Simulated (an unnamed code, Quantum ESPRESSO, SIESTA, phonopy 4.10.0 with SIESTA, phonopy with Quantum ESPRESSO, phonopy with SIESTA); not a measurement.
# NaMgBr3 (Pm-3m): converging finite-displacement phonons, part 3 of 3

Aim: how the phonons of NaMgBr3 (Pm-3m) from displaced cells move with one setting.

Quantum ESPRESSO 7.5; DFT LDA, plane waves, GBRV ultrasoft pseudopotentials (first level; the others are named where they enter).

So far, highest optical zone-centre mode (no LO-TO term) (cm⁻¹): step 5 (force constants by phonopy, Quantum ESPRESSO LDA (own cell)) 251; step 7 (force constants by phonopy, basis TZP) 275; step 10 (force constants by phonopy, basis SZ) 317; step 13 (from forces to phonons, basis SZP) 276; step 16 (from forces to phonons, basis DZ) 342.

The structure was built from a prototype and need not be the compound's stable phase.

**18. Forces on displaced atoms, basis DZP**

Strictly confined atomic orbitals (DZP) keep the basis small; forces then carry an error of the basis and a ripple from the real-space grid.

This step: DFT LDA, numerical atomic orbitals (DZP), PseudoDojo norm-conserving pseudopotentials converted to PSML (SIESTA 5.4.2).

File forces.py:

```python
import os
import numpy as np
from ase.io import read, write
from ase.units import Rydberg
from ase.calculators.siesta import Siesta
from ase.calculators.siesta.parameters import Species
from glob import glob

def calculator(label):
    return Siesta(label='siesta', directory=label, command='mpirun -n 4 siesta < PREFIX.fdf > PREFIX.out', xc='PW92', basis_set='DZP',
                  energy_shift=0.005 * Rydberg, mesh_cutoff=800 * Rydberg, spin='non-polarized', pseudo_path=os.path.abspath('pseudo'), symlink_pseudos=True,
                  species=[Species(symbol=e, basis_set='DZP', pseudopotential=e + '.psml') for e in ['Na', 'Mg', 'Br']],
                  fdf_arguments={'kgrid.MonkhorstPack': ['4 0 0 0.0', '0 4 0 0.0', '0 0 4 0.0'], 'SCF.DM.Tolerance': 1e-6, 'MaxSCFIterations': 200, 'SCF.MustConverge': True,
                                 'ElectronicTemperature': '0.01 eV', 'SCF.Mixer.Weight': 0.2, 'SCF.Mixer.History': 8, 'Diag.ParallelOverK': True,
                                 'Grid.CellSampling': ['0.5 0.5 0.0', '0.5 0.0 0.5', '0.0 0.5 0.5']})

forces = []
for name in sorted(glob('POSCAR-*')):
    atoms = read(name, format='vasp')
    atoms.calc = calculator(name.replace('POSCAR', 'disp'))
    forces.append(atoms.get_forces())
    print(name, 'energy', round(atoms.get_potential_energy(), 6), 'eV  largest force', round(float(abs(forces[-1]).max()), 5), 'eV/A', flush=True)
np.save('forces.npy', np.array(forces))
```

File POSCAR:

```
Na Mg Br
 1.0000000000000000
     5.1531870999999994    0.0000000000000000    0.0000000000000000
     0.0000000000000000    5.1531870999999994    0.0000000000000000
     0.0000000000000000    0.0000000000000000    5.1531870999999994
 Na  Mg  Br 
   1   1   3
Direct
  0.0000000000000000  0.0000000000000000  0.0000000000000000
  0.5000000000000000  0.5000000000000000  0.5000000000000000
  0.5000000000000000  0.5000000000000000  0.0000000000000000
  0.5000000000000000  0.0000000000000000  0.5000000000000000
  0.0000000000000000  0.5000000000000000  0.5000000000000000
```

File displace.py:

```python
import phonopy
from phonopy.interface.calculator import read_crystal_structure, write_supercells_with_displacements

cell, info = read_crystal_structure('POSCAR', interface_mode='vasp')
ph = phonopy.Phonopy(cell, supercell_matrix=[1, 1, 1], primitive_matrix='P')
ph.generate_displacements(distance=0.02)
write_supercells_with_displacements('vasp', ph.supercell, ph.supercells_with_displacements)
ph.save('phonopy_disp.yaml')
print(len(ph.supercells_with_displacements), 'displaced supercells of', len(ph.supercell), 'atoms')
```

Started as:

```console
> python displace.py
> python forces.py
```

The program printed:

```text
POSCAR-001 energy -4147.337511 eV  largest force 0.01006 eV/A
POSCAR-002 energy -4147.336494 eV  largest force 0.11946 eV/A
POSCAR-003 energy -4147.33655 eV  largest force 0.12186 eV/A
```

Hardware: 4 MPI ranks of Arm Neoverse V2, shared host.

The largest force components lie between 0.010 and 0.12 eV/Å.

**19. From forces to phonons, basis DZP**

File phonons.py:

```python
import numpy as np
import phonopy

ph = phonopy.load('phonopy_disp.yaml', produce_fc=False, is_nac=False)
f = np.load('forces.npy')
ph.forces = f - f.mean(axis=1, keepdims=True)
ph.produce_force_constants()
ph.symmetrize_force_constants()
ph.run_qpoints([[0, 0, 0]])
print('THz', np.round(ph.qpoints.frequencies[0], 3))
ph.set_irreps([0, 0, 0], degeneracy_tolerance=0.05)
ph.show_irreps()
```

Started as:

```console
> python phonons.py
```

The program printed:

```text
THz [-2.572 -2.572 -2.572 -0.883 -0.883 -0.883 -0.     0.     0.     1.628
  1.628  1.628  8.467  8.467  8.467]

-------------------------------
  Irreducible representations
-------------------------------
q-point: [0. 0. 0.]
Point group: m-3m
Point group at q-point: m-3m

Original rotation matrices:

     1         2         3         4         5         6
 --------  --------  --------  --------  --------  --------
  1  0  0  -1  0  0   0 -1  0   0  1  0  -1  0  0   1  0  0
  0  1  0   0 -1  0   1  0  0  -1  0  0   0 -1  0   0  1  0
  0  0  1   0  0 -1   0  0  1   0  0 -1   0  0  1   0  0 -1

     7         8         9        10        11        12
 --------  --------  --------  --------  --------  --------
[...]
13        14        15        16        17        18
 --------  --------  --------  --------  --------  --------
[...]
37        38        39        40        41        42
[...]
43        44        45        46        47        48
[...]
Transformation matrix:

 1.000  0.000  0.000
 0.000  1.000  0.000
[...]
C2        sgd       C3        S6        C4        S4
[...]
C3        S6        C2        sgd       C3        S6
[...]
C4        S4        C3        S6        C4        S4
[...]
C3        S6        C2        sgd       C3        S6
 --------  --------  --------  --------  --------  --------
[...]
C2        sgd       C3        S6        C4        S4
 --------  --------  --------  --------  --------  --------
[...]
0  0 -1   0  0  1   0  0 -1   0  0  1   0  0 -1   0  0  1
  0 -1  0   0  1  0  -1  0  0   1  0  0   0  1  0   0 -1  0

Character table:

  1 (  -2.572): T1u
    ( 3,   0.0) ( 3, 180.0) ( 1,   0.0) ( 1, 180.0) ( 1, 180.0) ( 1,   0.0)
    ( 1,   0.0) ( 1, 180.0) ( 1, 180.0) ( 1,   0.0) ( 1, 180.0) ( 1,   0.0)
    ( 1, 180.0) ( 1,   0.0) ( 1, 180.0) ( 1,   0.0) ( 0,   0.0) ( 0,   0.0)
[...]
4 (  -0.883): T2u
[...]
7 (  -0.000): T1u
[...]
10 (   1.628): T1u
[...]
13 (   8.467): T1u
[...]
( 0,   0.0) ( 0,   0.0) ( 1, 180.0) ( 1,   0.0) ( 0,   0.0) ( 0,   0.0)
    ( 1, 180.0) ( 1,   0.0) ( 0,   0.0) ( 0,   0.0) ( 1,   0.0) ( 1, 180.0)
```

The highest optical mode goes from 251 cm⁻¹ in the first run to 282 cm⁻¹ in the same cell.

**20. The two compared: Quantum ESPRESSO LDA GBRV ultrasoft 45 (own cell) and SIESTA LDA DZP**

Worked out from the results:

```yaml
root_mean_square_difference: 31.23 cm⁻¹
largest_difference: 46.24 cm⁻¹
```

Optical modes, paired by symmetry label. Frequencies side by side, by row:

| q (reciprocal lattice) | mode | Quantum ESPRESSO LDA GBRV ultrasoft 45 (own cell) (cm⁻¹) | SIESTA LDA DZP (cm⁻¹) |
| --- | --- | --- | --- |
| 0 0 0 | 1 | -81.5 | -85.79 |
| 0 0 0 | 2 | -81.5 | -85.79 |
| 0 0 0 | 3 | -81.5 | -85.79 |
| 0 0 0 | 7 | 16.8 | -29.44 |
| 0 0 0 | 8 | 16.8 | -29.44 |
| 0 0 0 | 9 | 16.8 | -29.44 |
| 0 0 0 | 10 | 81.71 | 54.3 |
| 0 0 0 | 11 | 81.71 | 54.3 |
| 0 0 0 | 12 | 81.71 | 54.3 |
| 0 0 0 | 13 | 250.9 | 282.4 |
| 0 0 0 | 14 | 250.9 | 282.4 |
| 0 0 0 | 15 | 250.9 | 282.4 |

The largest difference on the solved modes is 46.2 cm⁻¹, 18 % of the first level's highest frequency, on a mode that goes from 17 to 29i cm⁻¹.

**21. The ladder**

Results are set side by side.

Optical modes at the zone centre, no LO-TO term. Levels:

| level | volume (Å³/atom) | highest (cm⁻¹) | median (cm⁻¹) | lowest optical (cm⁻¹) | imaginary modes |
| --- | --- | --- | --- | --- | --- |
| Quantum ESPRESSO LDA GBRV ultrasoft 45 (own cell) | 27.37 | 250.9 | 49.3 | -81.5 | 3 |
| SIESTA LDA TZP | 27.37 | 274.7 | 13.9 | -82.7 | 6 |
| SIESTA LDA SZ | 27.37 | 317.2 | 70.3 | -95.9 | 3 |
| SIESTA LDA SZP | 27.37 | 276.2 | 8.6 | -84.9 | 6 |
| SIESTA LDA DZ | 27.37 | 342.1 | 40.8 | -107.8 | 6 |
| SIESTA LDA DZP | 27.37 | 282.4 | 12.4 | -85.8 | 6 |

The highest mode spans 250.9 to 342.1 cm⁻¹ over the rows.

**22. Results**

```yaml
space_group_after_relaxation: Pm-3m
highest_and_lowest_optical_mode_quantum_espresso_lda_gbrv_ultrasoft_45_own_cell: 251 and -82 cm⁻¹
highest_and_lowest_optical_mode_siesta_lda_tzp: 275 and -83 cm⁻¹
highest_and_lowest_optical_mode_siesta_lda_sz: 317 and -96 cm⁻¹
highest_and_lowest_optical_mode_siesta_lda_szp: 276 and -85 cm⁻¹
highest_and_lowest_optical_mode_siesta_lda_dz: 342 and -108 cm⁻¹
highest_and_lowest_optical_mode_siesta_lda_dzp: 282 and -86 cm⁻¹
highest_optical_zone_centre_mode_no_lo_to_term_first_level: 250.9 cm⁻¹
```

**Reading.** No other member holds the modes within 3 cm⁻¹ of SIESTA LDA TZP; the nearest moves one by 7.7 cm⁻¹, so the series doesn't show convergence. Against the plane-wave reference SIESTA LDA TZP misses by 11 % of its highest frequency (root mean square), an offset that the series doesn't resolve (program, basis, potentials). With Quantum ESPRESSO LDA the optical modes of NaMgBr3 at the zone centre run from 82i to 251 cm⁻¹, so the structure is a saddle point at this level. Without the LO-TO term the highest polar mode is the transverse one. Every level has imaginary modes at the zone centre, so this structure is a saddle point. All members share one cell. These are harmonic frequencies at zero temperature: anharmonic shifts and linewidths and thermal expansion are left out. The unnamed code's run uses PAW files made for PBE under another functional. The structure is a hypothetical one, built on a prototype.

[Host names and launcher messages were left out of these logs when they were recorded.]

[Logs are printed without paths, hosts, clocks, repeated set-up lines and the standing remarks that a program may print on its own settings, such as how far it seeks lower states.]

[Hosts, paths, dates, database ids (printed as entryN), source tags and the programs' standing remarks are cut or masked in the printed files.]
